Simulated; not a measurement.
## V(100) / 1 layer Au(100) / V(100): resistance against film thickness

How does the resistance across the layers grow with the film in V(100) / 1 layer Au(100) / V(100)?

Method: plane-wave DFT, LDA, PAW files; ballistic transport by layer matching (Landauer), zero bias.

## Step 1: The starting structure

The cell holds 11 atoms: 10 V and 1 Au. Its edges and angles: a = 3.026 Å, b = 3.026 Å, c = 17.116 Å, α = 84.9°, β = 84.9°, γ = 90.0°. It derives from V and Au. Regions: lead, 10 atoms (10 V); films, 1 atom (1 Au). The structure is stacked along c, and the current runs across the ab planes.

Coordinates:

```cif
data_structure
_symmetry_space_group_name_H-M 'P 1'
_symmetry_Int_Tables_number 1
_cell_length_a 3.0260
_cell_length_b 3.0260
_cell_length_c 17.1162
_cell_angle_alpha 84.929
_cell_angle_beta 84.929
_cell_angle_gamma 90.000
_cell_volume 155.50
loop_
_atom_site_label
_atom_site_type_symbol
_atom_site_fract_x
_atom_site_fract_y
_atom_site_fract_z
_atom_site_occupancy
V1 V 0.97773 0.97773 0.04455 1
V2 V 0.43318 0.43318 0.13364 1
V3 V 0.88863 0.88863 0.22274 1
V4 V 0.34408 0.34408 0.31183 1
V5 V 0.79954 0.79954 0.40093 1
Au6 Au 0.25000 0.25000 0.50000 1
V7 V 0.70046 0.70046 0.59907 1
V8 V 0.15592 0.15592 0.68817 1
V9 V 0.61137 0.61137 0.77726 1
V10 V 0.06682 0.06682 0.86636 1
V11 V 0.52227 0.52227 0.95545 1
```

## Step 2: With 1 layer

The film is laid into the lead at the lead's in-plane lattice, and the cell closes on the lead's own image. The mesh across the current, 24×24, is finer than the density's, because channels open and close sharply across the zone. Energies from -1 to 1 eV in steps of 0.036 eV cover the slope of the Fermi function at 300 K, so the program can form a conductance.

Input file input.yaml:

```yaml
crystal:
  lattice:
    - [3.026, 0.0, 0.0]
    - [0.0, 3.026, 0.0]
    - [1.513, 1.513, 16.9819262852]
  atoms:
    - { symbol: V, position: [0.9777263195, 0.9777263195, 0.044547361] }
    - { symbol: V, position: [0.4331789586, 0.4331789586, 0.1336420829] }
    - { symbol: V, position: [0.8886315976, 0.8886315976, 0.2227368048] }
    - { symbol: V, position: [0.3440842366, 0.3440842366, 0.3118315267] }
    - { symbol: V, position: [0.7995368757, 0.7995368757, 0.4009262486] }
    - { symbol: Au, position: [0.25, 0.25, 0.5] }
    - { symbol: V, position: [0.7004631243, 0.7004631243, 0.5990737514] }
    - { symbol: V, position: [0.1559157634, 0.1559157634, 0.6881684733] }
    - { symbol: V, position: [0.6113684024, 0.6113684024, 0.7772631952] }
    - { symbol: V, position: [0.0668210414, 0.0668210414, 0.8663579171] }
    - { symbol: V, position: [0.5222736805, 0.5222736805, 0.955452639] }
kpoints:
  mp_grid: { grid: [12, 12, 3] }
hamiltonian:
  xc: lda
scf:
  occupations: { method: fermi_dirac, width: 0.1 }
output:
  transmission: { leads: [[0, 1]], kmesh: [24, 24], e_range: [-1.0, 1.0], de: 0.036 }
  write_potential: true
  write_density: true
  volumetric_format: npy
  elf: true
```

On the command line:

```console
> dft run input.yaml --threads 4 --pin off --max-ram 8192MiB --backend cpu --events-out ev --progress --plain --runs-dir out
```

Numbers of over 12 decimals in the logs are rounded to 6 here.

Log:

```text
Warning: crystal.symmetry: narrowed to the stabiliser of the k-point mesh — unitary ops 16 → 4; excluded 12 operations that carry a point of the 12×12×3 mesh (shift [0, 0, 0]) off the mesh (the run samples exactly the mesh kpoints.mp_grid names, as under crystal.symmetry.detect: false, and its converged state has the mesh's symmetry, not the crystal's; ε∞, the Born charges and the force constants of a linear response (`dielectric:` by the response, `phonons.method: dfpt`) are averaged over those of the crystal's operations that the state keeps within a tolerance, where `mesh_tensors`, `unaveraged_element` or `gamma_mean_max_change_ev_ang2` stands beside them; [rest of the remark cut]
Engine: dft, aarch64-unknown-linux-gnu
Pseudopotentials: kind: paw
Pseudopotential: V, paw, valence charge 13, recommended cutoff 420 eV (normal), V.paw
Pseudopotential: Au, paw, valence charge 19, recommended cutoff 420 eV (normal), Au.paw
Functional definition: SPW92
  exchange = slater_x
  correlation = pw_c
Crystal: 11 atoms, lattice volume = 155.498 Å³
Basis set: ecut = 420 eV, 2997 PW (Γ)
Bands: 90, of which v1, the nominal top of the filled ones, is band 75 counted from 1 (74 counted from 0)
Symmetry: 4 space group operations
k-points: 121 of 432
Non-local potential: V, projectors of the file, l = 0: 3, l = 1: 2, l = 2: 3, l = 3: 1
Non-local potential: Au, projectors of the file, l = 0: 3, l = 1: 2, l = 2: 2, l = 3: 1
PAW form: soft (Blöchl's): semilocal exchange-correlation on the pseudo side does not see the compensation charge
PAW frozen core: V, regenerated for the run's functional, and the local potential with it (the file was generated under x = pbe(κ = 0.804, μ = 0.219515), c = pbe(β = 0.066725))
PAW frozen core: Au, regenerated for the run's functional, and the local potential with it (the file was generated under x = pbe(κ = 0.804, μ = 0.219515), c = pbe(β = 0.066725))
PAW one-centre angular grid: V, 590 points (default); XC on 64 Gauss nodes
PAW one-centre angular grid: Au, 590 points (default); XC on 64 Gauss nodes
Initial density: superposition of atomic densities (neutral atoms: chi_scale 0, normalization atom), corrected by the library's trained network
Initial wavefunctions: pseudopotential atomic-orbital guess
Functional: x = slater, c = lda
SCF iter   1: F=—  HF=-41469.435257 eV  |F-HF|=—  |Δ(HF+E_count)|=         —  Δρ=4.15e-2  dr2=5.02e1  ethr=1.77e-3  ⟨swp⟩=5.1  Hψ=36038  notcnv=0
preconditioner: auto → Kerker (q_TF=auto, 2.709 Å⁻¹)  [metal: Δε(μ)=0.004 eV  Ē_g=3.558 eV  σ=0.100 eV  W_gap=0.01  n_scr=54 (ndim 8)  ℏωp=23.3 eV  f_vac=0.000  D(μ)=14.68/eV (n_scr^D=162)]
SCF iter   2: F=—  HF=-41469.131378 eV  |F-HF|=—  |Δ(HF+E_count)|=   3.04e-1  Δρ=1.85e-2  dr2=1.24e1  ethr=1.77e-3  ⟨swp⟩=2.1  Hψ=13622  notcnv=0
SCF iter   3: F=—  HF=-41469.039353 eV  |F-HF|=—  |Δ(HF+E_count)|=   9.20e-2  Δρ=4.65e-3  dr2=1.24e-1  ethr=1.77e-3  ⟨swp⟩=2.2  Hψ=15926  notcnv=0
SCF iter   4: F=—  HF=-41469.037736 eV  |F-HF|=—  |Δ(HF+E_count)|=   1.62e-3  Δρ=1.10e-3  dr2=2.80e-2  ethr=8.36e-5  ⟨swp⟩=1.2  Hψ=11996  notcnv=0
SCF iter   5: F=—  HF=-41469.037442 eV  |F-HF|=—  |Δ(HF+E_count)|=   2.93e-4  Δρ=3.44e-4  dr2=5.16e-3  ethr=1.88e-5  ⟨swp⟩=1.0  Hψ=10890  notcnv=0
SCF iter   6: F=—  HF=-41469.037392 eV  |F-HF|=—  |Δ(HF+E_count)|=   5.01e-5  Δρ=1.04e-4  dr2=2.23e-4  ethr=3.47e-6  ⟨swp⟩=1.0  Hψ=10892  notcnv=0
SCF iter   7: F=—  HF=-41469.037387 eV  |F-HF|=—  |Δ(HF+E_count)|=   4.70e-6  Δρ=2.70e-5  dr2=2.61e-6  ethr=1.50e-7  ⟨swp⟩=1.5  Hψ=11090  notcnv=0
SCF iter   8: F=—  HF=-41469.037436 eV  |F-HF|=—  |Δ(HF+E_count)|=   4.92e-5  Δρ=6.70e-6  dr2=4.77e-7  ethr=1.75e-9  ⟨swp⟩=2.0  Hψ=15147  notcnv=0
SCF iter   9: F=-41469.037436 eV  HF=-41469.037436 eV  |F-HF|=1.11e-8  |Δ(HF+E_count)|=   1.82e-8  Δρ=2.00e-6  dr2=1.23e-8  ethr=6.71e-11  ⟨swp⟩=5.0  Hψ=25631  notcnv=0
SCF 1 converged in 9 iterations: F = -41469.037436 eV  dr2 = 1.23e-8
  greatest PAW one-centre occupation: 1.003 electrons in one spin orbital (limit 2), on the Au atom at site 5 (counted from 0), in its partial waves of l = 0
transmission: 348 of 3454 steps passed
transmission: 692 of 3454 steps passed
[...]
transmission: 3454 of 3454 steps passed
SCF converged after 9 iterations
Free energy (F): -41469.037436 eV
Harris-Foulkes:  -41469.037436 eV  (|F-HF|=1.11e-8)
Internal energy: -41468.459720 eV  (E = F + TS)
E sigma→0 (E₀):  -41468.748578 eV
Entropy (-TS):   -0.577716 eV (-52.520 meV/atom)
Fermi energy:    16.370810 eV
--- Per-component energies (eV) ---
  E_band       = -1761.057228
  E_kinetic    = 3956.866089
  E_local      = -11142.447399  (includes V_loc(G=0)·N_el)
  E_nonlocal   = -331.321693
  E_hartree    = 5011.520442
  E_xc         = -1518.082681
  E_vxc        = -1921.198716  (∫ρ·V_xc dr)
  E_paw        = -20034.666741  (= ΣΔE_a)
  E_vpaw       = -2345.996671  (= ΣTr[D̂ρ^β])
  E_aug_tail   = 0.003640  (compensation charges beyond the density's cutoff)
  E_ewald      = -17414.315593
  E_core_change = 3.984216  (= ΣΔE_core)
  E_smearing   = -0.577716  (= −TS)
  E_closure    = 0.000000  (closes the sum)
  Σ components = -41469.037436   (vs F -41469.037436, Δ=0.00e0)
--- Band table (eV; the first three rows and the last of 121) ---
  k-point 0: bands = [... 71 lower, 16.7327, 16.7369, 16.7369, 16.7524, 16.7737, 16.8469, 17.0401, 17.0401, ... 11 higher]
  k-point 1: bands = [... 71 lower, 16.7295, 16.7578, 16.7776, 16.7776, 16.8575, 16.8834, 16.9259, 16.9259, ... 11 higher]
  k-point 2: bands = [... 71 lower, 16.6293, 16.6778, 16.7004, 16.7739, 16.7913, 16.8019, 16.9243, 17.0174, ... 11 higher]
  k-point 120: bands = [... 71 lower, 15.6882, 15.8471, 16.2201, 16.4198, 16.8783, 17.0826, 17.5809, 17.7035, ... 11 higher]
--- Transmission ---
  basis      : 81 plane waves across, 22 finite elements along
  points     : 157, standing for a mesh of 24 x 24
  filling    : by the input's occupations and mesh, since the crystals that have channels conduct as metals do. If one of these is a semiconductor, that mesh has misplaced its level
  energies   : 56 from -1.000000 to 0.980000 eV about the Fermi level, 0.036000 eV apart; the leads are filled to 0.000000 eV, and channels, transmission and decay are at 0.008000 eV
  crystal 0  : V1, at the sites [0, 1], period 1.5130 Å, over 15.13 Å; its Hamiltonian steps by up to 13.8 meV
    offset         : up to 0.0000 Å between an atom of the period and one for which it stands
    filled         : 8.2 meV over the level at which it is neutral
    channels       : 2.519097e0 a spin
    conductance    : 2.1525e15 S/m² at 300 K; may be off by some 0.0 % by where its bands' edges are placed, 3.3 % from the k-mesh, 0.9 % from the distance to neutral
    slowest decay  : 0.0244 /Å at (0.3333, 0.2917)
  junction   : crystal 0 to crystal 0, 0.70 to 16.17 Å
    transmission   : 9.699629e-1 a spin
    conductance    : 8.2193e14 S/m² at 300 K (8.1040e14 on every other point, 8.1967e14 on every other energy)
    error estimate : 0.3 % from the energy spacing and 0.5 % from band edges of the leads and from resonances (wavevectors taken as independent; lower de), 3.3 % from the k-mesh, 8.9 % from the steps of its leads' Hamiltonians or their offsets (lay more layers), 0.0 % from the distance to neutral
    resistance     : 7.5204e-4 Ω µm² beyond half of each lead's own
```

Run time: 4.8 min. Hardware: 4 threads of Arm Neoverse V2, shared host; peak memory 1.4 GiB; 18 min of CPU time.

In the SCF lines HF is the Harris–Foulkes energy and dr2 the Hartree energy of the density residual, in eV; the loop may stop once dr2 is under the threshold and the program's other checks hold. Hψ counts applications of the Hamiltonian.

This run has no spin polarisation, although V can carry a moment.

This step gave:

```
free energy                                                                : -41469.0374 eV
energy at zero smearing                                                    : -41468.7486 eV
Fermi energy                                                               : 16.37 eV
cell area                                                                  : 9.157 Å²
step of the lead's potential                                               : 13.8 meV
ballistic conductance of the lead                                          : 2.15e15 S/m²
estimated errors of the lead's conductance                                 : 0, 3.3, 0.9 % (band edges, k-mesh, distance from neutral)
lead conductance per cell                                                  : 2.544 G₀
conductance of the junction                                                : 8.22e14 S/m²
junction conductance per cell                                              : 0.9714 G₀
estimated errors of the junction's conductance                             : 0.3, 0.5, 3.3, 8.9, 0 % (energy step, band edges, k-mesh, leads' steps, distance from neutral)
area resistance that the stack adds (contact term taken off, spin by spin) : 0.7520 fΩ m²
```

Per spin. The transmission, zone mean by energy, zero at the Fermi level:

| energy (eV) | transmission, zone mean |
| --- | --- |
| -1.000 | 0.528 |
| -0.964 | 0.581 |
| -0.892 | 0.605 |
| -0.856 | 0.606 |
| -0.784 | 0.640 |
| -0.748 | 0.679 |
| -0.676 | 0.711 |
| -0.640 | 0.712 |
| -0.568 | 0.693 |
| -0.532 | 0.721 |
| -0.460 | 0.650 |
| -0.424 | 0.691 |
| -0.352 | 0.779 |
| -0.316 | 0.797 |
| -0.244 | 0.878 |
| -0.208 | 0.958 |
| -0.136 | 0.956 |
| -0.100 | 0.970 |
| -0.028 | 0.976 |
| 0.008 | 0.970 |
| 0.044 | 0.979 |
| 0.080 | 0.947 |
| 0.116 | 0.945 |
| 0.188 | 0.805 |
| 0.224 | 0.767 |
| 0.296 | 0.642 |
| 0.332 | 0.559 |
| 0.404 | 0.482 |
| 0.440 | 0.462 |
| 0.512 | 0.429 |
| 0.548 | 0.418 |
| 0.620 | 0.375 |
| 0.656 | 0.365 |
| 0.728 | 0.340 |
| 0.764 | 0.339 |
| 0.836 | 0.310 |
| 0.872 | 0.296 |
| 0.944 | 0.288 |
| 0.980 | 0.283 |

Per spin. The open channels, zone mean, lead by energy, zero at the Fermi level:

| energy (eV) | open channels, zone mean, lead |
| --- | --- |
| -1.000 | 1.91 |
| -0.892 | 1.99 |
| -0.820 | 2.10 |
| -0.712 | 2.22 |
| -0.640 | 2.35 |
| -0.532 | 2.40 |
| -0.424 | 2.33 |
| -0.352 | 2.45 |
| -0.244 | 2.89 |
| -0.136 | 2.83 |
| -0.064 | 2.75 |
| 0.008 | 2.52 |
| 0.044 | 2.47 |
| 0.116 | 2.21 |
| 0.224 | 1.96 |
| 0.332 | 1.69 |
| 0.404 | 1.30 |
| 0.512 | 1.19 |
| 0.620 | 1.12 |
| 0.692 | 1.12 |
| 0.800 | 1.03 |
| 0.872 | 1.05 |
| 0.980 | 1.10 |

Transmission over k1 and k2. At 0.0080 eV from the Fermi level.

Values, 12 rows by 16 columns, each cell a mean:
```
1.83 1.82 1.15 0.24 0.28 1.13 1.56 1.89 2.05 1.80 1.42 0.94 0.08 0.34 1.61 1.83
1.12 0.93 0.91 0.39 0.49 1.01 1.41 1.68 1.73 1.64 1.24 0.92 0.28 0.59 0.93 1.01
0.09 0.10 0.23 0.60 0.58 0.56 0.76 1.17 1.40 1.05 0.65 0.54 0.65 0.46 0.16 0.09
1.01 1.05 1.00 0.70 0.47 0.50 0.92 1.05 1.18 1.02 0.77 0.47 0.53 0.77 1.08 1.02
1.41 1.64 1.55 0.92 0.84 0.95 0.57 0.10 0.37 0.19 0.80 0.92 0.81 1.05 1.72 1.56
2.06 2.02 1.78 1.35 1.45 1.09 0.36 0.04 0.08 0.03 0.68 1.21 1.42 1.46 1.92 2.05
1.74 1.87 1.73 1.17 1.18 0.99 0.19 0.01 0.05 0.00 0.49 1.08 1.13 1.31 1.88 1.83
1.28 1.43 1.30 0.75 0.59 0.75 0.88 0.55 0.85 0.64 0.91 0.67 0.61 0.82 1.50 1.37
0.47 0.40 0.51 0.68 0.47 0.47 0.80 1.22 1.45 1.12 0.62 0.45 0.54 0.73 0.38 0.40
0.40 0.26 0.55 0.36 0.69 0.73 0.94 1.28 1.42 1.20 0.81 0.74 0.57 0.32 0.52 0.33
1.63 1.67 1.02 0.39 0.25 1.19 1.68 1.90 1.94 1.88 1.53 0.98 0.10 0.49 1.39 1.66
1.87 1.82 1.23 0.28 0.35 1.09 1.39 1.82 2.10 1.68 1.30 0.92 0.11 0.52 1.58 1.84
```
Columns: k1 (b1) from -0.5 to 0.458; rows upwards: k2 (b2) from -0.5 to 0.458.

Open channels over k1 and k2. At 0.0080 eV from the Fermi level.

Ten even steps from '_' (0.00) to '@' (5.00):
```
==========::====**%%%%%%%%%%%%%%**====::========
========::::__****%%%%@@@@@@%%%%****__::::======
========::::__::**@@@@@@@@@@@@@@**::__::::======
====::::::__::::::%%@@@@@@@@@@%%::::::__::::::==
__::::::__::::::====**@@@@@@**====::::::__::::::
====____::::::======**********======::::::____==
====**::::::======**************======::::::**==
%%******::========**************========::******
%%%%%%@@%%====********::**::********====%%@@%%%%
%%%%%%@@@@**********::::::::::**********@@@@%%%%
%%%%@@@@@@@@******::::::::::::::******@@@@@@@@%%
%%%%@@@@@@@@********::::::::::********@@@@@@@@%%
%%%%@@@@@@@@******::::::::::::::******@@@@@@@@%%
%%%%%%@@@@**********::::::::::**********@@@@%%%%
%%%%%%@@%%====********::**::********====%%@@%%%%
%%******::========**************========::******
====**::::::======**************======::::::**==
====____::::::======**********======::::::____==
__::::::__::::::====**@@@@@@**====::::::__::::::
====::::::__::::::%%@@@@@@@@@@%%::::::__::::::==
========::::__::**@@@@@@@@@@@@@@**::__::::======
========::::__****%%%%@@@@@@%%%%****__::::======
==========::====**%%%%%%%%%%%%%%**====::========
==========__====%%%%%%%%%%%%%%%%%%====__========
```
Columns: k1 (b1) from -0.5 to 0.458; rows upwards: k2 (b2) from -0.5 to 0.458.

Valence density in the ca plane at fractional y = 0.067, with atoms of V within 0.2 Å of it. It is the smooth field of the valence electrons, not physical close to the nuclei.

Ten steps, logarithmic in the rise over the least value, from '0' (0 e/Å³) to '9' (14 e/Å³), each cell a mean:
```
58862001476410012321012110001243100036863001
25641001366310012331000000000000000012321000
01110000123100001220000000000000000000000000
00000000000011110001233210000000000000000000
00000010000012320001366520001343100001110000
12210000000012320001478631003687300035641000
36641000122111110001467631003898410158973001
58962001355200001111245420002687400159984001
```
Columns run along c (17.1 Å), rows up along a (3.0 Å). Atoms in or near the plane, at fractional coordinates: V at (0.87, 0.07).

ELF in the ca plane at fractional y = 0.067, with atoms of V within 0.2 Å of it. It is the smooth field of the valence electrons, not physical close to the nuclei.

Ten even steps from '0' (0.12) to '9' (0.75), each cell a mean:
```
49971341487315521100222321122122135217971240
15631441266215521210122210024311345420111452
20012332111122320100222210025545543553224544
54343112322210011002333321123212444554356434
43343101455300112333355433321221145420014544
10013212333310112443467533311797225215631453
27731442110110012223356533302999314149981251
59971341254113221002344433311798214149992140
```
Columns run along c (17.1 Å), rows up along a (3.0 Å). Atoms in or near the plane, at fractional coordinates: V at (0.87, 0.07).

Electrostatic potential energy in the ca plane at fractional y = 0.067, with atoms of V within 0.2 Å of it. With pseudopotentials it is smooth inside the atoms' cores, unlike the true potential.

Ten even steps from '0' (-16 eV) to '9' (18 eV), each cell a mean:
```
10106997200389986458988899998533799950005998
51037998400489985237999998899988999986458999
97789999755789987568999998899999999999999999
99999989999987788888866799999989999999999999
99999889999974479999500279997425899997789999
86689999999975469998300059994000499951037999
30038999767887788999500059993010289820104998
10106998411589988788842479995000389821203997
```
Columns run along c (17.1 Å; values clipped at the 3rd and 97th percentile), rows up along a (3.0 Å). Atoms in or near the plane, at fractional coordinates: V at (0.87, 0.07).

The lead's potential steps by 14 meV from period to period, small in itself. The program estimates the junction's conductance to 3.3 % from the k-mesh, 0 % from the leads' distance from neutral and 8.9 % from their steps.

By hand: 1/G − 1/G_lead = 1/0.8219 − 1/2.152 = 0.752 fΩ m² with G in 10¹⁵ S/m².

(Part 1 of 2 ends here.)

[Logs are printed without paths, hosts, clocks, repeated set-up lines and the standing remarks that a program may print on its own settings, such as how far it seeks lower states.]

[Hosts, paths, dates, database ids (printed as entryN), source tags and the programs' standing remarks are cut or masked in the printed files.]
